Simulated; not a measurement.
# Carriers in In3GaN4 (ordered alloy, x = 0.25, cubic ordering, run in its primitive cell, cell built by hand), part 2 of 3

How do electrons and holes move in In3GaN4 (ordered alloy, x = 0.25, cubic ordering, run in its primitive cell, cell built by hand)? Find the band edges, their curvature and the transport coefficients against doping.

DFT r2SCAN, scalar-relativistic, plane waves, PAW; PAW set soft_1.

So far, gap on the ground-state mesh (eV): step 2 (a first look on a coarse mesh) 0.249; step 3 (relaxing cell and atoms) 0.274.

The structure was built from a prototype and need not be the compound's stable phase.

### Step 4. Relaxing the structure

Gaps and masses hang on the geometry, which is therefore relaxed at this level first.

Input file input.yaml:

```yaml
crystal:
  lattice:
    - [4.870392407, 0.0, 0.0]
    - [0.0, 4.870392407, 0.0]
    - [0.0, 0.0, 4.870392407]
  atoms:
    - { symbol: Ga, position: [0.0, 0.0, 0.0] }
    - { symbol: In, position: [0.0, 0.5, 0.5] }
    - { symbol: In, position: [0.5, 0.0, 0.5] }
    - { symbol: In, position: [0.5, 0.5, 0.0] }
    - { symbol: "N", position: [0.2343007526, 0.2343007526, 0.2343007526] }
    - { symbol: "N", position: [0.2343007526, 0.7656992474, 0.7656992474] }
    - { symbol: "N", position: [0.7656992474, 0.2343007526, 0.7656992474] }
    - { symbol: "N", position: [0.7656992474, 0.7656992474, 0.2343007526] }
kpoints:
  mp_grid: { grid: [6, 6, 6] }
hamiltonian:
  xc: r2scan
  pseudopotentials: { kind: paw, paw: { folder: soft_1 } }
scf:
  occupations: { method: gaussian, width: 0.01 }
output:
  forces: true
  stress: true
  eigenvalues: true
  write_density: true
  write_potential: true
  elf: true
  volumetric_format: npy
relax:
  adjacent_minimum: "off"
  f_tol: 0.005
  max_steps: 80
  cell: { stress_tol: 0.05 }
```

The run is started by

```bash
$ dft run input.yaml --threads 8 --pin off --max-ram 16384MiB --backend cpu --events-out ev --progress --plain --runs-dir out
```

Numbers of over 12 decimals in the logs are rounded to 6 here.

Output:

```text
[...]
Crystal: 8 atoms, lattice volume = 115.529 Å³
Basis set: ecut = 500 eV, 2945 PW (Γ), exchange–correlation on 144×144×144 points (64 copies of the dense FFT grid, shifted against one another)
Bands: 44, of which v1, the nominal top of the filled ones, is band 36 counted from 1 (35 counted from 0)
Symmetry: 24 space group operations
[...]
k-points: 20 of 216 (time reversal used)
[...]
SCF iter   1: F=—  HF=-22168.397712 eV  |F-HF|=—  |Δ(HF+E_count)|=         —  Δρ=8.31e-2  dr2=9.13e0  dr2_τ=9.96e-1  ethr=3.10e-3  ⟨swp⟩=6.5  Hψ=3308  notcnv=0
[...]
SCF iter   9: F=-22166.686681 eV  HF=-22166.686681 eV  |F-HF|=3.18e-9  |Δ(HF+E_count)|=   1.39e-7  Δρ=4.47e-6  dr2=2.92e-8  dr2_τ=1.85e-9  ethr=1.39e-10  ⟨swp⟩=15.2  Hψ=6461  notcnv=0
SCF 1 converged in 9 iterations: F = -22166.686681 eV  dr2 = 2.92e-8
[...]
relax step   1: F+E_penalty+E_count = -22166.68668085 eV  Δ(F+E_penalty+E_count) = +0.000e0 eV  max|allowed force component| = 2.343e-3 eV/Å  Δτ_max = 0.0000 Å  P = +0.122 GPa  Ω = 115.529 Å³  (9 SCF iters, dr2 threshold 1.00e-7 eV, accepted)
Crystal: 8 atoms, lattice volume = 115.627 Å³
[...]
SCF iter   5: F=-22166.686693 eV  HF=-22166.686693 eV  |F-HF|=2.27e-8  |Δ(HF+E_count)|=   1.29e-8  Δρ=4.22e-6  dr2=2.76e-8  dr2_τ=1.70e-10  ethr=5.19e-11  ⟨swp⟩=7.0  Hψ=5200  notcnv=0
SCF 2 converged in 5 iterations: F = -22166.686693 eV  dr2 = 2.76e-8
relax step   2: F+E_penalty+E_count = -22166.68669315 eV  Δ(F+E_penalty+E_count) = -1.230e-5 eV  max|allowed force component| = 1.514e-3 eV/Å  Δτ_max = 0.0003 Å  P = -0.007 GPa  Ω = 115.627 Å³  energy of the carried Pulay correction = -2.353e-5 eV  (5 SCF iters, dr2 threshold 3.74e-8 eV, accepted)
[...]
SCF iter   5: F=-22166.686710 eV  HF=-22166.686710 eV  |F-HF|=7.28e-12  |Δ(HF+E_count)|=    0.00e0  Δρ=9.37e-8  dr2=8.65e-12  dr2_τ=5.37e-13  ethr=1.00e-12  ⟨swp⟩=6.0  Hψ=3997  notcnv=0
SCF 3 converged in 5 iterations: F = -22166.686710 eV  dr2 = 8.65e-12
relax step   3: F+E_penalty+E_count = -22166.68671008 eV  Δ(F+E_penalty+E_count) = -1.693e-5 eV  max|allowed force component| = 1.509e-3 eV/Å  Δτ_max = 0.0000 Å  P = -0.008 GPa  Ω = 115.627 Å³  stress off target by 7.53e-3 GPa  SCF on the basis re-selected at this cell (its energy is not comparable with the rows above)  (5 SCF iters)
[...]
SCF converged after 5 iterations
Free energy (F): -22166.686710 eV
[...]
Internal energy: -22166.686710 eV  (E = F + TS)
E sigma→0 (E₀):  -22166.686710 eV
Fermi energy:    9.490802 eV
[...]
--- Forces (eV/Å), atoms counted from 1 ---
  atom   1  Ga     0.00000000    -0.00000000    -0.00000000
  atom   2  In    -0.00000000     0.00000000     0.00000000
  atom   3  In    -0.00000000     0.00000000     0.00000000
  atom   4  In    -0.00000000     0.00000000     0.00000000
  atom   5  N      0.00150869     0.00150869     0.00150869
  atom   6  N      0.00150869    -0.00150869    -0.00150869
  atom   7  N     -0.00150869     0.00150869    -0.00150869
  atom   8  N     -0.00150869    -0.00150869     0.00150869
  max |Σ_I F_I| component: 2.88e-17 eV/Å
--- Stress (GPa, compression-positive) ---
       -0.007535      -0.000000      -0.000000
       -0.000000      -0.007535      -0.000000
       -0.000000       0.000000      -0.007535
  P = ⅓ Tr σ = -0.0075 GPa (-0.075 kbar)
--- Band table (eV; the first three rows and the last of 20) ---
  k-point 0: bands = [... 32 lower, 7.1772, 9.3549, 9.3549, 9.3549, 9.6263, 12.8366, 12.8366, 12.8366, ... 4 higher]
  k-point 1: bands = [... 32 lower, 7.2085, 8.3125, 9.2082, 9.2082, 10.7411, 12.9398, 13.3057, 13.3057, ... 4 higher]
  k-point 2: bands = [... 32 lower, 7.5470, 7.5470, 8.7785, 8.7785, 11.9346, 13.0951, 14.4267, 14.4267, ... 4 higher]
  k-point 19: bands = [... 32 lower, 8.6530, 8.6530, 8.7696, 8.7696, 12.5588, 13.2851, 13.2851, 13.2851, ... 4 higher]
--- Relaxed structure (2 steps of the walk, 2 accepted, 1 SCFs on fresh bases) ---
[...]
cell:  # Å, volume = 115.6268 Å³
    - [4.871764, 0, 0]
    - [0, 4.871764, 0]
    - [0, 0, 4.871764]
  atoms:
    - { symbol: Ga, position: [0, 0, 0] }
    - { symbol: In, position: [0, 0.500000, 0.500000] }
    - { symbol: In, position: [0.500000, 0, 0.500000] }
    - { symbol: In, position: [0.500000, 0.500000, 0] }
    - { symbol: N, position: [0.234265, 0.234265, 0.234265] }
    - { symbol: N, position: [0.234265, 0.765735, 0.765735] }
    - { symbol: N, position: [0.765735, 0.234265, 0.765735] }
    - { symbol: N, position: [0.765735, 0.765735, 0.234265] }
```

Run time: 7.3 s. Hardware: 8 threads of AMD EPYC 7B13 (Zen 3), shared host; peak memory 0.87 GiB.

Little changed from the start: no atom moved by 0.005 Å and no cell edge by 0.1 %.

This step gave:

```yaml
free_energy: -22166.6867 eV
pressure: -0.007535 GPa
energy_per_atom: -2770.8358 eV
volume_per_atom: 14.45 Å³/atom
gap_on_the_ground_state_mesh: 0.2715 eV
direct_gap_on_the_ground_state_mesh: 0.2715 eV
```

Electrostatic potential energy in the ac plane at fractional y = 0.000, with atoms of Ga and In within 0.2 Å of it. With pseudopotentials it is smooth inside the atoms' cores, unlike the true potential.

Ten even steps from '_' (-26 eV) to '@' (38 eV), each cell a mean:
```
@@%%==++************++==++@@
**====++**************++==++
====++++****++++++****++++==
++++****++++====++++++****++
******++++--....::==++******
******++==..______::++++****
******++--________..==++****
******++--________..==++****
******++==::____..--++******
********++==----==++++******
++++++****++++++++++**++++++
====++++**************++====
%%**==++************++====%%
@@%%==++************++==**@@
```
Columns run along a (4.9 Å; values clipped at the 3rd and 97th percentile), rows up along c (4.9 Å). Atoms in or near the plane, at fractional coordinates: Ga at (0.00, 0.00), In at (0.50, 0.50).

Valence density in the ac plane at fractional y = 0.000, with atoms of Ga and In within 0.2 Å of it. It is the smooth field of the valence electrons, not physical close to the nuclei.

Ten steps, logarithmic in the rise over the least value, from '0' (0 e/Å³) to '9' (37 e/Å³), each cell a mean:
```
85200000000137
42100000000113
11100000000111
00000011100000
00001133210000
00001356521000
00001467631000
00001466531000
00001244310000
00001111110000
00000000000000
21100000000112
74100000000125
97200000000148
```
Columns run along a (4.9 Å), rows up along c (4.9 Å). Atoms in or near the plane, at fractional coordinates: Ga at (0.00, 0.00), In at (0.50, 0.50).

ELF in the ac plane at fractional y = 0.000, with atoms of Ga and In within 0.2 Å of it. It is the smooth field of the valence electrons, not physical close to the nuclei.

Ten even steps from '_' (0.00) to '@' (0.50), each cell a mean:
```
__..----::..______..----::__
::--==**++::..__..==**++==::
--==##@@%%==::..--**@@%%++--
::==##@@##==------++@@@@**--
..::++**==----------++**==..
__..::------..__::------..__
____..::--::______----..____
____..::--::____..----::..__
__..--==----::::----====::..
..--##%%**--------==##%%++::
::==##@@%%==::::--**@@@@**--
----++####--....::++####==--
__::--==--..____..::====--..
::__--::..________..::--::__
```
Columns run along a (4.9 Å), rows up along c (4.9 Å). Atoms in or near the plane, at fractional coordinates: Ga at (0.00, 0.00), In at (0.50, 0.50).

### Step 5. Tight relaxation

The runs that follow take small differences, which need a base closer to rest than an ordinary relaxation gives.

Input file input.yaml:

```yaml
crystal:
  lattice:
    - [4.8717637893, 0.0, 0.0]
    - [0.0, 4.8717637893, 0.0]
    - [0.0, 0.0, 4.8717637893]
  atoms:
    - { symbol: Ga, position: [0.0, 0.0, 0.0] }
    - { symbol: In, position: [0.0, 0.5, 0.5] }
    - { symbol: In, position: [0.5, 0.0, 0.5] }
    - { symbol: In, position: [0.5, 0.5, 0.0] }
    - { symbol: "N", position: [0.2342652694, 0.2342652694, 0.2342652694] }
    - { symbol: "N", position: [0.2342652694, 0.7657347306, 0.7657347306] }
    - { symbol: "N", position: [0.7657347306, 0.2342652694, 0.7657347306] }
    - { symbol: "N", position: [0.7657347306, 0.7657347306, 0.2342652694] }
kpoints:
  mp_grid: { grid: [6, 6, 6] }
hamiltonian:
  xc: r2scan
  pseudopotentials: { kind: paw, paw: { folder: soft_1 } }
scf:
  occupations: { method: fixed }
output:
  forces: true
  stress: true
  eigenvalues: true
relax:
  adjacent_minimum: "off"
  f_tol: 0.001
  max_steps: 60
  cell: { stress_tol: 0.01 }
```

Output:

```text
[...]
Crystal: 8 atoms, lattice volume = 115.627 Å³
Basis set: ecut = 500 eV, 2945 PW (Γ), exchange–correlation on 144×144×144 points (64 copies of the dense FFT grid, shifted against one another)
Bands: 44, of which v1, the nominal top of the filled ones, is band 36 counted from 1 (35 counted from 0)
Symmetry: 24 space group operations
[...]
- [4.871648, 0, 0]
    - [0, 4.871648, 0]
    - [0, 0, 4.871648]
  atoms:
    - { symbol: Ga, position: [0, 0, 0] }
    - { symbol: In, position: [0, 0.5, 0.5] }
    - { symbol: In, position: [0.5, 0, 0.5] }
    - { symbol: In, position: [0.5, 0.5, 0] }
    - { symbol: N, position: [0.234277, 0.234277, 0.234277] }
    - { symbol: N, position: [0.234277, 0.765723, 0.765723] }
    - { symbol: N, position: [0.765723, 0.234277, 0.765723] }
    - { symbol: N, position: [0.765723, 0.765723, 0.234277] }
[key lines of the parts left out:]
SCF converged after 4 iterations
Free energy (F): -22166.686713 eV
Fermi energy:    9.356001 eV
P = ⅓ Tr σ = 0.0038 GPa (0.038 kbar)
```

Wall time 6.8 s (8 threads); peak memory 0.83 GiB.

Little changed from the start: no atom moved by 0.005 Å and no cell edge by 0.1 %.

This step gave:

```yaml
pressure: 0.003813 GPa
gap_on_the_ground_state_mesh: 0.2717 eV
direct_gap_on_the_ground_state_mesh: 0.2717 eV
```

### Step 6. Bands over the whole zone

A mesh of 10×10×10 points at fixed density shows where the extrema lie and feeds the interpolation.

Input file input.yaml:

```yaml
crystal:
  lattice:
    - [4.8716484393, 0.0, 0.0]
    - [0.0, 4.8716484393, 0.0]
    - [0.0, 0.0, 4.8716484393]
  atoms:
    - { symbol: Ga, position: [0.0, 0.0, 0.0] }
    - { symbol: In, position: [0.0, 0.5, 0.5] }
    - { symbol: In, position: [0.5, 0.0, 0.5] }
    - { symbol: In, position: [0.5, 0.5, 0.0] }
    - { symbol: "N", position: [0.234277151, 0.234277151, 0.234277151] }
    - { symbol: "N", position: [0.234277151, 0.765722849, 0.765722849] }
    - { symbol: "N", position: [0.765722849, 0.234277151, 0.765722849] }
    - { symbol: "N", position: [0.765722849, 0.765722849, 0.234277151] }
kpoints:
  mp_grid: { grid: [6, 6, 6] }
  band_path:
    path:
      - [[0.0, 0.0, 0.0], [0.0, 0.5, 0.0], [0.5, 0.5, 0.0], [0.0, 0.0, 0.0], [0.5, 0.5, 0.5], [0.0, 0.5, 0.0]]
      - [[0.5, 0.5, 0.5], [0.5, 0.5, 0.0]]
    npoints: 8
hamiltonian:
  xc: r2scan
  pseudopotentials: { kind: paw, paw: { folder: soft_1 } }
scf:
  occupations: { method: gaussian, width: 0.01 }
  n_extra_bands: 14
output:
  eigenvalues: true
  boltztrap: { nscf_kmesh: [10, 10, 10] }
checkpoint:
  read: start.run
  write: ck
  compress: false
  write_wavefunctions: false
  write_every: 100000
```

Output:

```text
[...]
Crystal: 8 atoms, lattice volume = 115.619 Å³
Basis set: ecut = 500 eV, 2945 PW (Γ), exchange–correlation on 144×144×144 points (64 copies of the dense FFT grid, shifted against one another)
Bands: 50, of which v1, the nominal top of the filled ones, is band 36 counted from 1 (35 counted from 0)
Symmetry: 24 space group operations
[...]
k-points: 20 of 216 (time reversal used)
[...]
SCF iter   2: F=-22166.686713 eV  HF=-22166.686713 eV  |F-HF|=2.18e-11  |Δ(HF+E_count)|=   1.21e-8  Δρ=1.64e-7  dr2=1.75e-11  dr2_τ=5.06e-12  ethr=1.00e-12  ⟨swp⟩=6.1  Hψ=3309  notcnv=0
SCF 1 converged in 2 iterations: F = -22166.686713 eV  dr2 = 1.75e-11
[...]
NSCF: frozen V_eff on 50 k-points
[...]
SCF converged after 2 iterations
Free energy (F): -22166.686713 eV
[...]
Internal energy: -22166.686713 eV  (E = F + TS)
E sigma→0 (E₀):  -22166.686713 eV
Fermi energy:    9.492072 eV
[...]
--- Band table (eV; the first three rows and the last of 20) ---
  k-point 0: bands = [... 32 lower, 7.1780, 9.3560, 9.3560, 9.3560, 9.6277, 12.8377, 12.8377, 12.8377, ... 10 higher]
  k-point 1: bands = [... 32 lower, 7.2092, 8.3137, 9.2093, 9.2093, 10.7424, 12.9409, 13.3069, 13.3069, ... 10 higher]
  k-point 2: bands = [... 32 lower, 7.5479, 7.5479, 8.7794, 8.7794, 11.9359, 13.0965, 14.4280, 14.4280, ... 10 higher]
  k-point 19: bands = [... 32 lower, 8.6539, 8.6539, 8.7705, 8.7705, 12.5603, 13.2869, 13.2869, 13.2869, ... 10 higher]
```

The job ended after 7.7 s (8 threads; peak memory 0.98 GiB).

The electronic bands at the labelled points (eV, zero at the Fermi level of the run; v1 is the highest filled band, c1 the lowest empty one):

```
    point     v4     v3     v2     v1    c1    c2    c3    c4
        Γ  -2.31  -0.14  -0.14  -0.14  0.14  3.35  3.35  3.35
  halfway  -2.15  -1.72  -0.47  -0.47  1.86  3.54  4.33  4.33
        X  -1.54  -1.54  -1.15  -1.15  3.27  3.40  5.73  5.73
  halfway  -1.77  -1.75  -1.05  -0.85  3.64  4.07  5.82  5.83
        M  -1.18  -1.18  -1.09  -0.57  4.24  5.07  5.07  6.05
  halfway  -2.03  -1.92  -0.90  -0.28  2.49  4.33  4.52  4.78
        Γ  -2.31  -0.14  -0.14  -0.14  0.14  3.35  3.35  3.35
  halfway  -1.85  -1.60  -0.53  -0.53  2.68  4.72  4.77  4.77
        R  -0.84  -0.84  -0.72  -0.72  3.07  3.79  3.79  3.79
  halfway  -1.27  -1.26  -1.08  -0.95  3.53  4.12  5.41  5.48
        X  -1.54  -1.54  -1.15  -1.15  3.27  3.40  5.73  5.73
jump to R  -0.84  -0.84  -0.72  -0.72  3.07  3.79  3.79  3.79
  halfway  -1.13  -1.13  -1.00  -0.61  3.69  4.46  4.46  4.66
        M  -1.18  -1.18  -1.09  -0.57  4.24  5.07  5.07  6.05
```

On this path the gap is direct, 0.27 eV, with the valence top at Γ and the conduction bottom at Γ.

### Step 7. Curvature at the band edges

Central differences along 13 directions give the curvature at each extremum. Two step lengths are used, which the caption names.

input.yaml, the sections that differ from step 6:

```yaml
kpoints:
  mp_grid: { grid: [6, 6, 6] }
output:
  eigenvalues: true
  eigenstates:
    kpoints:
      - [0.0, 0.0, 0.0]
      - [0.006202775, 0.0, 0.0]
      - [0.0, 0.006202775, 0.0]
      - [0.0, 0.0, 0.006202775]
      - [0.004386025, 0.004386025, 0.0]
      - [0.004386025, -0.004386025, 0.0]
      - [0.004386025, 0.0, 0.004386025]
      - [0.004386025, 0.0, -0.004386025]
      [... 98 more points cut here ...]
# crystal, hamiltonian, scf, checkpoint: as in step 6
```

Output:

```text
[...]
Crystal: 8 atoms, lattice volume = 115.619 Å³
Basis set: ecut = 500 eV, 2945 PW (Γ), exchange–correlation on 144×144×144 points (64 copies of the dense FFT grid, shifted against one another)
Bands: 50, of which v1, the nominal top of the filled ones, is band 36 counted from 1 (35 counted from 0)
Symmetry: 24 space group operations
[...]
k-points: 20 of 216 (time reversal used)
[...]
SCF iter   2: F=-22166.686713 eV  HF=-22166.686713 eV  |F-HF|=2.18e-11  |Δ(HF+E_count)|=   1.21e-8  Δρ=1.64e-7  dr2=1.75e-11  dr2_τ=5.06e-12  ethr=1.00e-12  ⟨swp⟩=6.1  Hψ=3309  notcnv=0
SCF 1 converged in 2 iterations: F = -22166.686713 eV  dr2 = 1.75e-11
[...]
SCF converged after 2 iterations
Free energy (F): -22166.686713 eV
[...]
Internal energy: -22166.686713 eV  (E = F + TS)
E sigma→0 (E₀):  -22166.686713 eV
Fermi energy:    9.492072 eV
[...]
--- Band table (eV; the first three rows and the last of 20) ---
  k-point 0: bands = [... 32 lower, 7.1780, 9.3560, 9.3560, 9.3560, 9.6277, 12.8377, 12.8377, 12.8377, ... 10 higher]
  k-point 1: bands = [... 32 lower, 7.2092, 8.3137, 9.2093, 9.2093, 10.7424, 12.9409, 13.3069, 13.3069, ... 10 higher]
  k-point 2: bands = [... 32 lower, 7.5479, 7.5479, 8.7794, 8.7794, 11.9359, 13.0965, 14.4280, 14.4280, ... 10 higher]
  k-point 19: bands = [... 32 lower, 8.6539, 8.6539, 8.7705, 8.7705, 12.5603, 13.2869, 13.2869, 13.2869, ... 10 higher]
```

Wall time 9.6 s (8 threads); peak memory 1.1 GiB.

This step gave:

```
gap                             : 0.2717 eV
least direct gap at the extrema : 0.2717 eV
```

Principal masses from central differences at 0.008 and 0.03 1/Å; none where several bands meet, where no mass tensor could be fitted or where the gap at the point is too small for a parabola. Band extrema:

```
      band  point  k1  k2  k3  valleys in the zone  degeneracy  E - E_VBM (eV)  direct gap there (eV)  m1 (m_e)  m2 (m_e)  m3 (m_e)  DOS mass of one valley (m_e)  conductivity mass (m_e)  non-parabolicity (1/eV)
conduction      Γ   0   0   0                    1           1          0.2717                 0.2717    0.0329    0.0329    0.0329                        0.0329                   0.0329                      3.3
   valence      Γ   0   0   0                    1           3               0                 0.2717         -         -         -                             -                        -                        -
```

Cartesian directions of the cell. Directional masses, by row:

```
      band  point  branch from the edge  offset from the edge (eV)  m along 100 (m_e)  m along 010 (m_e)  m along 001 (m_e)  m along 110 (m_e)  m along 101 (m_e)  m along 011 (m_e)  m along 111 (m_e)
conduction      Γ                     1                          0             0.0329             0.0329             0.0329             0.0329             0.0329             0.0329             0.0329
   valence      Γ                     1                          0               1.25               1.25               1.25               10.2               10.2               10.2                  3
   valence      Γ                     2                          0               1.25               1.25               1.25               1.24               1.24               1.24                  3
   valence      Γ                     3                          0             0.0334             0.0334             0.0334             0.0326             0.0326             0.0326             0.0324
```

Band alignment, in eV, zero at the valence-band maximum:

```
              energy (eV)
conduction Γ         0.27
   valence Γ         0.00
   valence Γ         0.00
   valence Γ         0.00
```

The refined gap is 0.272 eV, within a few meV of the value on the ground-state mesh. The valence top is threefold here, which spin–orbit coupling would split.

(Part 2 of 3 ends here.)

[Launcher and loader lines and one remark on files are left out of these logs.]

[Logs are printed without paths, hosts, clocks, repeated set-up lines and the standing remarks that a program may print on its own settings, such as how far it seeks lower states.]

[Hosts, paths, dates, database ids (printed as entryN), source tags and the programs' standing remarks are cut or masked in the printed files.]
